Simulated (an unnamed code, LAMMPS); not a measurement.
# Hybrid functionals on rapidly quenched Si24Mg76 (at. %) (110 atoms), part 2 of 2

Aim: see how levels and forces of rapidly quenched Si24Mg76 (at. %) (110 atoms) change from semilocal to hybrid functionals, and at what cost.

unnamed code; Kohn-Sham DFT, PBE, PAW (set soft_2), plane waves.

The cell: 26 Si and 84 Mg. The quench rate of 5 K/ps is many orders above laboratory rates. The starting topology of bonds comes from the classical model. Only the Γ point is sampled, in a cell whose shortest periodic width is 14 Å.

So far. Step 6 (Functional HSE06, support functions): Forces differ from the reference by 36 meV/Å r.m.s., 12 % of their size; the pressure by -0.51 GPa. It took 8.1 min and 12 cycles; the reference's time can't be set against it, since the two runs asked for unlike analyses. The two runs also began from different starting densities, which bears on cycles and time. Step 7 (Functional PBEsol): Forces differ from the reference by 13 meV/Å r.m.s., 4.3 % of their size; the pressure by -0.85 GPa.

## Step 9: The reference in detail (continued)

Electrostatic potential energy in the bc plane at fractional x = 0.478, with atoms of Si and Mg within 0.2 Å of it. With pseudopotentials it is smooth inside the atoms' cores, unlike the true potential.

Ten even steps from '0' (-50 eV) to '9' (9 eV), each cell a mean:
```
88999999999986100689999999999999999999
99999999999997434799999999999999999999
99999999999999888999999999999999999888
99999999988899999888899999999999998767
99999998732479998522589999999999999888
99999998500168998300279999999889999999
99999999854689998755789999999999999999
99999999999999999999999999999999878899
99999999889999999999999988899998756899
99999985225899987778999988899999878899
77899972002799861037999999999999999988
02689985335899862147888789999999999872
01689999889999988788862126999999999862
67899999998888999999850005899999999987
99999999984126899999985468999999999999
99999999973005899999999999875578999999
99999999987678999999999999840037999999
99999999999999999999999999863368999999
99999999999999877899999999998899999999
99999999999997412589999999999999999999
99999999999998523689988899999999999999
45789999999999888999876789999999999987
00379999999999989999887889999999999972
22589999999998545899999999999999999985
```
Columns run along b (13.6 Å; values clipped at the 3rd and 97th percentile), rows up along c (13.6 Å). Atoms in or near the plane, at fractional coordinates: Si at (0.23, 0.56), Si at (0.61, 0.44), Mg at (0.27, 0.77), Mg at (0.40, 0.97), Mg at (0.49, 0.77), Mg at (0.01, 0.49), Mg at (0.02, 0.05).

Valence density in the bc plane at fractional x = 0.478, with atoms of Si and Mg within 0.2 Å of it. It is the smooth field of the valence electrons, not physical close to the nuclei.

Ten steps, logarithmic in the rise over the least value, from '0' (0 e/Å³) to '9' (20 e/Å³), each cell a mean:
```
00000000000003898300000000000000000000
00001100000001464100000000000000000111
10001110000000000000000000000000011111
10000000000000000000000000000000011221
10000000257510000377400000000000011111
00000000389720001599610000000000001111
00000000135300000144200000000001111100
00000000000000000000000000000011121110
00000011111100000000000011000011222111
00000112112110001210000000000011121110
21000111001210027861001110000001111111
87200112112110026851111111100000000026
97200011111100001111121112110000000027
21000000001110000001121012110000000001
00000000014773000000112221110000000000
00000000015984000000011111113310000000
00000000001220000000000000048851000000
00000000000000111000000000026630000000
00000000000001111111000000000000000000
00000000000011211211000000000000000000
00000000000011222211100000000000000000
55200000000001121111012100000000000002
99610000000000111100001000000000000016
77300000000001353100000000000000000003
```
Columns run along b (13.6 Å), rows up along c (13.6 Å). Atoms in or near the plane, at fractional coordinates: Si at (0.23, 0.56), Si at (0.61, 0.44), Mg at (0.27, 0.77), Mg at (0.40, 0.97), Mg at (0.49, 0.77), Mg at (0.01, 0.49), Mg at (0.02, 0.05).

## Step 10: Local order

Bonds and neighbours are counted at the geometry of the runs.

Density 1.82 g/cm³, 23.05 Å³ an atom.

g(r), total and by pair (bins of 0.2 Å):

```csv
r (Å),total,Mg-Mg,Mg-Si,Si-Si
2.50,0.08,0.00,0.21,0.00
2.70,0.85,0.08,2.24,0.00
2.90,2.92,1.31,5.86,0.69
3.10,2.97,3.05,3.20,0.63
3.30,1.84,2.69,0.69,0.53
3.50,0.96,1.46,0.22,0.49
3.70,0.43,0.53,0.24,0.66
3.90,0.59,0.62,0.51,0.79
4.10,0.49,0.60,0.22,1.06
4.30,0.64,0.65,0.55,1.15
4.50,0.73,0.93,0.39,0.89
4.70,0.76,0.75,0.69,1.36
4.90,1.05,0.99,1.04,1.75
5.10,1.20,1.13,1.23,1.71
5.30,1.26,1.37,1.05,1.50
5.50,1.10,1.09,1.08,1.27
5.70,1.11,0.88,1.50,1.03
5.90,1.21,1.09,1.37,1.38
6.10,1.19,1.12,1.36,0.73
6.30,1.03,1.13,0.94,0.52
6.50,0.78,0.80,0.86,0.14
6.70,0.79,0.80,0.78,0.67
```

Bonds by pair of elements; cutoffs follow the first minimum of g(r), held within bounds set by covalent radii, and pairs that aren't listed don't count as bonded (cutoffs were set anew for this text, so counts can differ from the run's own analysis):

```csv
pair A-B,cutoff (Å),bonds,mean length (Å),spread (Å),shortest (Å),B about A,A about B
Mg-Mg,3.73,327,3.25,0.215,2.7,7.79,7.79
Mg-Si,3.35,226,2.95,0.159,2.58,2.69,8.69
```

How many atoms have how many bonded neighbours:

```csv
element,mean,7,8,9,10,11,12
Mg,10.5,0,2,17,22,25,18
Si,8.69,2,8,13,2,1,0
```

First main peaks of g(r), for some of the pairs, lie near 3.2 Å (Mg-Mg) and 2.9 Å (Mg-Si). Counting bonds as in the table, 30 % of Mg atoms have 11 and 50 % of Si atoms have 9 bonded neighbours.

A closer look about Mg101, which has 12 bonded neighbours where the commonest count for Mg is 11: 14 atoms, nearest first, numbered in the order of the input, with positions taken from that point.

```csv
atom,x,y,z,distance (Å),bonds,Fx,Fy,Fz (eV/Å)
Mg101,0.00,0.00,0.00,0.00,12,-0.60,-0.18,-0.04
Si21,2.14,0.69,1.45,2.68,9,0.25,0.77,-0.18
Si9,-2.22,1.97,0.15,2.97,11,-0.09,0.06,0.25
Mg48,2.16,1.24,-1.84,3.09,12,0.06,-0.06,-0.14
Mg89,2.71,-1.62,-0.05,3.16,9,-0.12,-0.08,0.34
Mg105,-2.34,-0.22,-2.12,3.16,12,-0.19,-0.09,0.30
Mg66,-0.46,1.45,2.93,3.30,12,0.23,-0.05,0.17
Mg53,-1.79,-2.80,0.23,3.33,10,0.30,-0.36,-0.19
Mg98,-2.68,-0.59,1.90,3.34,11,0.04,0.28,-0.28
Mg56,0.64,3.29,0.64,3.41,11,0.31,-0.57,0.03
Mg59,0.74,-2.80,1.91,3.47,11,-0.23,-0.03,0.09
Si8,0.12,-0.06,-3.59,3.59,9,0.11,-0.16,-0.15
Mg81,-0.75,2.55,-2.56,3.69,12,-0.07,-0.20,-0.10
Mg90,-0.13,-2.62,-2.64,3.73,10,-0.47,0.39,0.41
```

The column of bonds counts only the pairs Mg-Mg within 3.73 Å, Mg-Si within 3.35 Å; other neighbours, such as metal atoms beside each other in a compound, aren't counted, and periodic images can show an atom twice.

## Step 11: Outcome

```yaml
free_energy_per_atom: -1619.2198 eV/atom
pressure: -1.965 GPa
r_m_s_force_component: 0.2936 eV/Å
wall_time_of_the_5_dft_runs: 12 min
```

**Reading.** Changes of model move the forces as follows: functional PBEsol (4.3 %), functional r2SCAN (500 eV) (12 %), functional HSE06, support functions (12 %) and functional LDA (13 %).

21 levels are partly filled, by over 2 % (at Γ alone): no clear gap opens at this level. Levels of broken or missing bonds inside a gap of the host would look the same. Counting bonds as in the table, 30 % of Mg atoms have 11 and 50 % of Si atoms have 9 bonded neighbours.

**Limits.** The force components of 0.29 eV/Å r.m.s. come partly from thermal motion and partly from the difference between the classical potential and DFT. The pressure of -2.0 GPa is that of one thermal frame, in which the classical model's bond lengths enter as well as the volume, without the kinetic term.

Wall times in the study that this comes from, which may hold more runs than are used here (Mg42Si13, 110 atoms), on shared hosts:

| program | run | level | k-mesh | cutoff | hardware | wall time |
| --- | --- | --- | --- | --- | --- | --- |
| unnamed code | SCF and DOS | PBE | 1×1×1 | 420 eV | 8 threads of Arm Neoverse V1 | 42 s |
| unnamed code | SCF and DOS | r2SCAN | 1×1×1 | 500 eV | 8 threads of Arm Neoverse V1 | 87 s |
| unnamed code | SCF and DOS | LDA | 1×1×1 | 420 eV | 8 threads of Arm Neoverse V1 | 39 s |
| unnamed code | SCF and DOS | HSE06, medium-accuracy support functions | 1×1×1 | 420 eV | 8 threads of Arm Neoverse V1 | 8.1 min |
| unnamed code | SCF and DOS | PBEsol | 1×1×1 | 420 eV | 8 threads of Arm Neoverse V1 | 39 s |

[Logs are printed without paths, hosts, clocks, repeated set-up lines and the standing remarks that a program may print on its own settings, such as how far it seeks lower states.]

[Hosts, paths, dates, database ids (printed as entryN), source tags and the programs' standing remarks are cut or masked in the printed files.]
